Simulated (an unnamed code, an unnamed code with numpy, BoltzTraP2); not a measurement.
## Sr2SeO (invented, alpha-NaFeO2 type): polar coupling, polarons and model mobilities

Wanted: Fröhlich constants, polaron energies and a first estimate of mobilities in Sr2SeO (invented, alpha-NaFeO2 type). The cell was relaxed beforehand at this level; its volume lies 4.4 % under that of the starting entry.

Calculated with the unnamed code; DFT PBEsol, scalar-relativistic, plane waves, PAW.

This is a report of a sequence of runs, with most program output left out.

**1. Set-up**

It takes space group R-3m (No. 166, trigonal). Conventional cell: a = 3.965 Å, b = 3.965 Å, c = 19.928 Å, α = 90.00°, β = 90.00°, γ = 120.00°. Nearest to O lie 6 Sr at 2.68 Å. Nearest to Se lie 6 Sr at 2.99 Å. Nearest to Sr lie 3 O at 2.68 Å and 3 Se at 2.99 Å. Farther neighbours and most contacts between anions are not listed.

As a file:

```cif
data_structure
_symmetry_space_group_name_H-M 'P 1'
_symmetry_Int_Tables_number 1
_cell_length_a 7.0259
_cell_length_b 7.0259
_cell_length_c 7.0259
_cell_angle_alpha 32.780
_cell_angle_beta 32.780
_cell_angle_gamma 32.780
_cell_volume 90.44
loop_
_atom_site_label
_atom_site_type_symbol
_atom_site_fract_x
_atom_site_fract_y
_atom_site_fract_z
_atom_site_occupancy
O1 O 0.00000 0.00000 0.00000 1
Se2 Se 0.50000 0.50000 0.50000 1
Sr3 Sr 0.26343 0.26343 0.26343 1
Sr4 Sr 0.73657 0.73657 0.73657 1
```

**2. Tighter thresholds**

The runs that follow take small differences, which need a base closer to rest than an ordinary relaxation gives.

Input file input.yaml:

```yaml
crystal:
  lattice:
    - [1.9825447526, 1.1446229136, 6.6425083671]
    - [-1.9825447526, 1.1446229136, 6.6425083671]
    - [0.0, -2.2892453261, 6.6425084534]
  atoms:
    - { symbol: O, position: [1.0, 0.0, 0.0] }
    - { symbol: Se, position: [0.5, 0.5, 0.5] }
    - { symbol: Sr, position: [0.2634344076, 0.2634344076, 0.2634344076] }
    - { symbol: Sr, position: [0.7365655924, 0.7365655924, 0.7365655924] }
kpoints:
  mp_grid: { grid: [9, 9, 9] }
hamiltonian:
  xc: pbesol
scf:
  occupations: { method: fixed }
output:
  forces: true
  stress: true
  eigenvalues: true
  write_density: true
  write_potential: true
  elf: true
  volumetric_format: npy
relax:
  adjacent_minimum: "off"
  f_tol: 0.001
  max_steps: 60
  cell: { stress_tol: 0.01 }
```

The run is started by

```sh
dft run input.yaml --threads 2 --pin off --max-ram 5120MiB --backend cpu --events-out ev --progress --plain --runs-dir out
```

Wall time 21 s (2 threads of Arm Neoverse V2, shared host); peak memory 0.47 GiB.

Little changed from the start: no atom moved by 0.005 Å and no cell edge by 0.1 %.

Numbers from this step:

| Property | Result |
| --- | --- |
| free energy | -12976.0679 eV |
| pressure | 4.43e-5 GPa |
| energy per atom | -3244.0170 eV |
| volume per atom | 22.61 Å³ |
| VBM k | 0, 0, 0 |
| CBM k | 0.1111, -0.4444, -0.4444 |
| gap on the ground-state mesh | 1.818 eV |
| direct gap on the ground-state mesh | 2.262 eV |

**3. Curvature at the band edges**

Central differences along 13 directions give the curvature at each extremum. Two step lengths are used, which the caption names.

Input file input.yaml:

```yaml
crystal:
  lattice:
    - [1.9824907714, 1.1445917475, 6.642506815]
    - [-1.9824907714, 1.1445917475, 6.642506815]
    - [0.0, -2.2891829941, 6.6425069013]
  atoms:
    - { symbol: O, position: [1.0, 0.0, 0.0] }
    - { symbol: Se, position: [0.5, 0.5, 0.5] }
    - { symbol: Sr, position: [0.2634526532, 0.2634526532, 0.2634526532] }
    - { symbol: Sr, position: [0.7365473468, 0.7365473468, 0.7365473468] }
kpoints:
  mp_grid: { grid: [9, 9, 9] }
hamiltonian:
  xc: pbesol
scf:
  occupations: { method: gaussian, width: 0.01 }
  n_extra_bands: 10
output:
  eigenvalues: true
  eigenstates:
    kpoints:
      - [0.0, -0.5, -0.5]
      - [0.002524186, -0.502524186, -0.5]
      - [0.001457339, -0.498542661, -0.502914678]
      - [0.008457502, -0.491542498, -0.491542498]
      - [0.002815363, -0.500754374, -0.502060989]
      - [0.000754374, -0.502815363, -0.497939011]
      - [0.007765226, -0.495804512, -0.494019643]
      - [-0.004195488, -0.507765226, -0.505980357]
      [... 151 more points cut here ...]
checkpoint:
  read: start.run
  write: ck
  compress: false
  write_wavefunctions: false
  write_every: 100000
```

Run time: 11 s. Hardware: 2 threads; peak memory 0.46 GiB; 23 s of CPU time.

Numbers from this step:

- gap: 1.776 eV
- least direct gap at the extrema: 2.262 eV

Principal masses from central differences at 0.008 and 0.03 1/Å; none where several bands meet, where no mass tensor could be fitted or where the gap at the point is too small for a parabola. Band extrema:

```csv
band,point,k1,k2,k3,valleys in the zone,degeneracy,E - E_VBM (eV),direct gap there (eV),m1 (m_e),m2 (m_e),m3 (m_e),DOS mass of one valley (m_e),conductivity mass (m_e),non-parabolicity (1/eV)
conduction,F,0,-0.5,-0.5,3,1,1.776,2.373,0.285,0.366,1.36,0.521,0.43,-
conduction,Γ,0,0,0,1,1,2.262,2.262,0.25,0.334,0.334,0.303,0.3,-
valence,Γ,0,0,0,1,2,0,2.262,-,-,-,-,-,-
```

The refined gap is 1.776 eV, 43 meV under the value on the ground-state mesh, which misses an extremum.

**4. Deformation potentials**

Levels of different cells share no zero. Differences between bands need none; single edges are taken against a deep semicore band.

This step: DFT PBEsol, scalar-relativistic, plane waves, PAW (unnamed code with numpy post-processing).

This step gave:

```yaml
modulus_for_uniform_scaling_voigt: 61.3 GPa
conduction_volume_potential: 2.028 eV, from the deepest semicore band
valence_volume_potential: -0.678 eV, from the deepest semicore band
longitudinal_constants: 96.1, 96.1, 109.7 GPa, along x, y and z of the run's Cartesian frame, ions relaxed
effective_acoustic_potentials: 2.19, 2.83 eV, electrons and holes, as the scattering model takes them: the volume part, with a shear part where a uniaxial potential or b and d were obtained; below cubic symmetry the r.m.s. over the strain directions that were run, each counted once
bulk_modulus: 61.2 GPa
volume_deformation_potential_of_the_gap: 2.705 eV, dE_gap/dlnV
pressure_coefficient_of_the_gap: -45.3 meV/GPa
```

Central differences at +-0.005; hydro per unit volume strain; mean over a degenerate set; potential at the nuclei: smooth potential under a Gaussian of 0.2 Å, mean over atoms; neither reference gives absolute potentials. Deformation, by row:

```csv
strain,band,point,kx (Å⁻¹),ky (Å⁻¹),kz (Å⁻¹),"dE/d(strain), from the electrostatic potential at the nuclei (eV)",the same from the deepest semicore band (eV),lowest branch less the mean (eV),highest branch less the mean (eV)
hydro,conduction,F,0.792,0.457,-0.315,-,2.028,-,-
hydro,conduction,Γ,0,0,0,-,-4.397,-,-
hydro,valence,Γ,0,0,0,-,-0.678,0,0
xx,conduction,F,0.792,0.457,-0.315,-,3.679,-,-
xx,conduction,F,0,-0.915,-0.315,-,1.115,-,-
xx,conduction,Γ,0,0,0,-,-2.086,-,-
xx,valence,Γ,0,0,0,-,-1.966,-2.907,2.907
zz,conduction,F,0.792,0.457,-0.315,-,0.423,-,-
zz,conduction,Γ,0,0,0,-,-9.05,-,-
zz,valence,Γ,0,0,0,-,1.931,0,0
```

One per cent more volume, by uniform scaling, moves the gap of 1.78 eV by +27 meV.

**5. Zone-centre phonons and dielectric response**

Polar scattering is set by the two dielectric constants and the longitudinal optical modes, which linear response at the zone centre gives.

This step: DFT PBEsol, scalar-relativistic, plane waves, PAW (unnamed code).

input.yaml, the sections that differ from step 3:

```yaml
scf:
  occupations: { method: fixed }
output:
  eigenvalues: true
phonons:
  method: dfpt
  dielectric: true
  rigid_motions: translations
# crystal, kpoints, hamiltonian: as in step 3
# checkpoint: removed
```

It took 5.6 min on 2 threads; peak memory 2.2 GiB; 11 min of CPU time.

This step gave:

```yaml
point_group: -3m
```

ε∞:

```
5.11 0.00 0.00
0.00 5.11 0.00
0.00 0.00 4.97
```

ε₀ (ions relaxed, fixed cell):

```
21.55  0.00  0.00
 0.00 21.55  0.00
 0.00  0.00 15.31
```

Born charge (rows field, columns displacement) (e), principal values of the symmetric part by kind of site:

```csv
atom,atoms with these values,low,middle,high,mean
O1,1,-2.83,-2.64,-2.64,-2.70
Se2,1,-2.26,-2.21,-2.21,-2.22
Sr3,2,2.42,2.42,2.55,2.46
```

In full for Se2:

```
-2.21  0.00  0.00
 0.00 -2.21  0.00
 0.00  0.00 -2.26
```

No LO-TO term; unit eigenvectors of the mass-weighted matrix. The modes at Γ (shares of kinetic energy by element, %):

```csv
mode,frequency (cm⁻¹),symmetry,O %,Se %,Sr %
1,0.0,-,6,29,65
2,0.0,-,6,29,65
3,0.0,-,6,29,65
4,97.2,Eg,0,0,100
5,97.2,Eg,0,0,100
6,134.2,Eu,8,56,35
7,134.2,Eu,8,56,35
8,161.8,-,86,14,0
9,161.8,-,86,14,0
10,162.4,-,8,57,35
11,192.8,A1g,0,0,100
12,271.8,A2u,86,14,0
```

Displacements in mode 4 (97.2 cm⁻¹), the largest set to 1:
```
O1   0.00  0.00  0.00
Se2  0.00  0.00  0.00
Sr3  0.15  1.00  0.00
Sr4 -0.15 -1.00  0.00
```

Displacements in mode 12 (271.8 cm⁻¹), the largest set to 1:
```
O1   0.00  0.00  1.00
Se2  0.00  0.00 -0.18
Sr3  0.00  0.00 -0.01
Sr4  0.00  0.00 -0.01
```

The ions raise the dielectric constant from 5.06 to 19.5, as means over the axes. At Γ itself the modes leave out the LO-TO term; with it the longitudinal polar modes lie above their transverse partners.

**6. Models fed with these numbers**

The masses and dielectric data now enter closed formulas: Feynman's polaron for polar coupling, and, with the potentials and the stiffness, relaxation times for acoustic, polar and impurity scattering.

This step: DFT PBEsol, scalar-relativistic, plane waves, PAW (unnamed code with numpy post-processing).

Numbers from this step:

```yaml
electron_hydrogenic_level: 15.4 meV, effective-mass donor or acceptor, conductivity mass and static constant
electron_bohr_radius: 24 Å
hole_hydrogenic_level: 33 meV, effective-mass donor or acceptor, conductivity mass and static constant
hole_bohr_radius: 11.2 Å
froehlich_estimate_of_the_gap_shift: -182.4 meV, zero-point, weak-coupling estimate
wannier_exciton_binding: 155, 10.5 meV, with eps_inf and with eps_static
```

Parabolic valleys; elastic rates added, polar scattering with in-scattering (Rode's ladder). Electrons at 300 K, model:

```csv
n = N_ionised (cm^-3),mobility (cm²/Vs),|S| (uV/K),conductivity (S/cm),power factor (uW/cm K²)
1.00e15,56.9,1059,0.00912,0.0102
1.00e16,56.8,861,0.091,0.0674
1.00e17,56,663,0.898,0.395
1.00e18,52.8,469,8.45,1.86
1.00e19,45.9,282,73.5,5.84
1.00e20,42,126,673,10.7
```

Parabolic valleys; elastic rates added, polar scattering with in-scattering (Rode's ladder). Holes at 300 K, model:

```csv
n = N_ionised (cm^-3),mobility (cm²/Vs),|S| (uV/K),conductivity (S/cm),power factor (uW/cm K²)
1.00e15,18.9,1108,0.00302,0.00371
1.00e16,18.8,910,0.0302,0.025
1.00e17,18.7,712,0.299,0.152
1.00e18,17.9,517,2.87,0.767
1.00e19,15.9,327,25.5,2.73
1.00e20,13.8,159,221,5.6
```

Isotropic Froehlich model, one effective LO mode; binding, v, w, mass and radius near 0 K, while the mobility takes v and w at 300 K. Polarons, by row:

```csv
carrier,Froehlich alpha,alpha hw (meV),Feynman binding energy (meV),v,w,model mass v²/w² (band masses),radius (Å),Hellwarth mobility at 300 K (cm²/Vs)
electron,1.98,76.4,78.9,3.2,2.67,1.43,24.3,29.2
hole,2.75,106,111,3.33,2.55,1.71,14.6,8.21
```

300 K, model. The mobility by carriers; values in cm²/Vs:

```csv
carriers (cm^-3),"electron, mobility","hole, mobility"
1.0e15,56.9,18.9
1.0e16,56.8,18.8
1.0e17,56,18.7
1.0e18,52.8,17.9
1.0e19,45.9,15.9
1.0e20,42,13.8
```

Models at n = N_ionised = 1e16 cm^-3; no intervalley or optical deformation scattering. The electron mobility by temperature; values in cm²/Vs:

```csv
temperature (K),Hellwarth polaron,acoustic,polar optical,impurity,total
100,288,41200,1760,33300,1500
150,87.9,22400,343,54100,330
200,50.1,14600,142,77000,139
300,29.2,7930,57.4,1.3e5,56.8
400,22.4,5150,37.1,1.8e5,36.8
500,19,3680,29,2.5e5,28.7
700,15.5,2220,22.1,3.8e5,21.8
```

Models at n = N_ionised = 1e16 cm^-3; no intervalley or optical deformation scattering. Hole mobility against temperature; values in cm²/Vs:

```csv
temperature (K),Hellwarth polaron,acoustic,polar optical,impurity,total
100,79.8,4340,592,19500,479
150,24.3,2360,116,32100,108
200,13.9,1530,47.9,46000,46
300,8.21,835,19.3,77000,18.8
400,6.41,542,12.5,1.1e5,12.2
500,5.52,388,9.77,1.5e5,9.5
700,4.61,234,7.44,2.3e5,7.15
```

Formulas: α = (e²/4πε₀ħ)(1/ε∞ − 1/ε₀)√(m/2ħω) with the density-of-states mass of one valley; Feynman's variational v and w at temperature (Ōsaka), with Hellwarth's mobility on the conductivity mass; acoustic rate ∝ D² kT g(E)/C; Brooks–Herring impurities; elastic rates added at each energy, and the polar term solved with its in-scattering on Rode's ladder of energies E ± ħω; hydrogenic level 13.6 eV · m/ε₀² on the conductivity mass. The relaxation-time rows were computed again from the same inputs, since a first pass had left out the in-scattering and read low.

The models took:

| Quantity | Value |
| --- | --- |
| masses from | DFT PBEsol, scalar-relativistic, plane waves, PAW  |
| coupling from | DFT PBEsol, scalar-relativistic, plane waves, PAW  |
| ε∞ | 5.064  |
| ε static | 19.47  |
| LO energy | 38.57 meV, effective (Hellwarth-Biaggio B) |
| longitudinal modulus | 100.6 GPa |
| potential reference | deepest semicore band  |
| electron DOS mass | 0.521 m_e, one valley and band |
| electron conductivity mass | 0.43 m_e |
| electron valleys or bands | 3  |
| electron deformation potential | 2.19 eV (0.5 at least) |
| hole DOS mass | 1 m_e, one valley and band |
| hole conductivity mass | 0.919 m_e |
| hole valleys or bands | 2  |
| hole deformation potential | 2.83 eV (0.5 at least) |

**7. Summary of results**

| Quantity | Value |
| --- | --- |
| electron polaron | α = 1.98, binding 78.9 meV, Hellwarth mobility (polar modes) 29.2 cm²/Vs at 300 K |
| hole polaron | α = 2.75, binding 111 meV, Hellwarth mobility (polar modes) 8.21 cm²/Vs at 300 K |
| electron mobility, model, 300 K, 1e17 cm⁻³ | 56 cm²/Vs |
| hole mobility, model, 300 K, 1e17 cm⁻³ | 18.7 cm²/Vs |
| electron hydrogenic level | 15.4 meV, effective-mass donor or acceptor, conductivity mass and static constant |
| electron bohr radius | 24 Å |
| hole hydrogenic level | 33 meV, effective-mass donor or acceptor, conductivity mass and static constant |
| hole bohr radius | 11.2 Å |
| Fröhlich estimate of the gap shift | -182.4 meV, zero-point, weak-coupling estimate |
| Wannier exciton binding | 155, 10.5 meV, with eps_inf and with eps_static |

What this shows: The relaxation-time mobilities include in-scattering, computed again from the inputs after a first pass without it. Both carriers couple with intermediate strength, and form large polarons of raised mass. The continuum model cannot tell whether a carrier traps itself on a few atoms, as holes do in many halides and oxides. Two models stand side by side: the polaron model dresses the carrier and counts polar modes alone, while the relaxation-time model keeps the bare mass and adds acoustic and impurity scattering, so their mobilities need not agree. Hellwarth's formula also reads low where kT is well under the phonon energy, by about 3kT/2ħω. For electrons at 300 K and 1e16 cm⁻³ the polar optical scattering limits the model's mobility. For holes at 300 K and 1e16 cm⁻³ the polar optical scattering limits the model's mobility. The masses differ strongly by direction, which one averaged mobility hides. These are closed-form models on parabolic, isotropic bands, good for trends. They leave out intervalley, optical deformation and piezoelectric scattering, so where polar coupling is weak the mobilities can be several times too high, for holes up to ten times. Semilocal functionals usually give gaps that are too small, and light masses that are too light along with them. Spin–orbit coupling is left out, which can shift and split bands of the heavier elements. The structure was built on a prototype and is not known to exist; its stability against other structures was not tested. Heavy hole masses rest on level differences of a few meV, which the changing plane-wave count disturbs at this cutoff; they can be off by a quarter.

[Launcher and loader lines and one remark on files are left out of these logs.]

[Logs are printed without paths, hosts, clocks, repeated set-up lines and the standing remarks that a program may print on its own settings, such as how far it seeks lower states.]

[Hosts, paths, dates, database ids (printed as entryN), source tags and the programs' standing remarks are cut or masked in the printed files.]
